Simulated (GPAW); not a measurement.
Entries from a set of simulations; values are calculated unless marked as measured.

## H2 in line between two Ta chains: transmission at several levels

The cell holds 16 atoms: 14 Ta and 2 H. Cell: a = 9.000 Å, b = 9.000 Å, c = 34.844 Å, α = 90.0°, β = 90.0°, γ = 90.0°. Regions: left lead, 7 atoms (7 Ta); channel, 2 atoms (2 H); right lead, 7 atoms (7 Ta). Vacuum lies along a and b. The structure is stacked along c, and the current runs across the ab planes.

```
method                                             : GPAW LCAO, PAW setups; Landauer transmission from Green's functions with principal layers (ASE), zero bias (and 1 further level or step)
program                                            : GPAW 26.7.0
settings of one run                                : DZP basis, PBE, grid spacing 0.2 Å, smearing width 0.1 eV, energies (-3, 3, 0.075) eV, broadening 0.0001 eV, 1×1×3 SCF mesh, 10 k-points along the leads, period 12 Å, temperature 500 K, bias (0.1, 0.2, 0.5, 1, 1.5, 2) V
cost                                               : 6 runs, 6.6 min in all on 1 thread of AMD EPYC 9R45, shared host (the runs of this entry)
notes                                              : The geometry was built from estimated bond lengths and not relaxed, so the numbers describe this model structure. The run had no spin polarisation, so a magnetic state, which chains and small molecules with open shells often have, wasn’t tested. Spin-orbit coupling is left out, which matters for the heavy atoms here. The currents use the zero-bias T(E) throughout, which holds only while the bias is small against the distance to the nearest feature.
conductance                                        : 2.20 G₀
transmission at the Fermi level, mean of the spins : 2.22
```

In the dzp basis the junction conducts 2.20 G₀ at 500 K, with T = 2.22 a spin at the Fermi level; the sz basis reaches that conductance within 10 %. At the Fermi level the three most open eigenchannels pass 0.98, 0.43 and 0.43.

[Logs are printed without paths, hosts, clocks, repeated set-up lines and the standing remarks that a program may print on its own settings, such as how far it seeks lower states.]

[Hosts, paths, dates, database ids (printed as entryN), source tags and the programs' standing remarks are cut or masked in the printed files.]
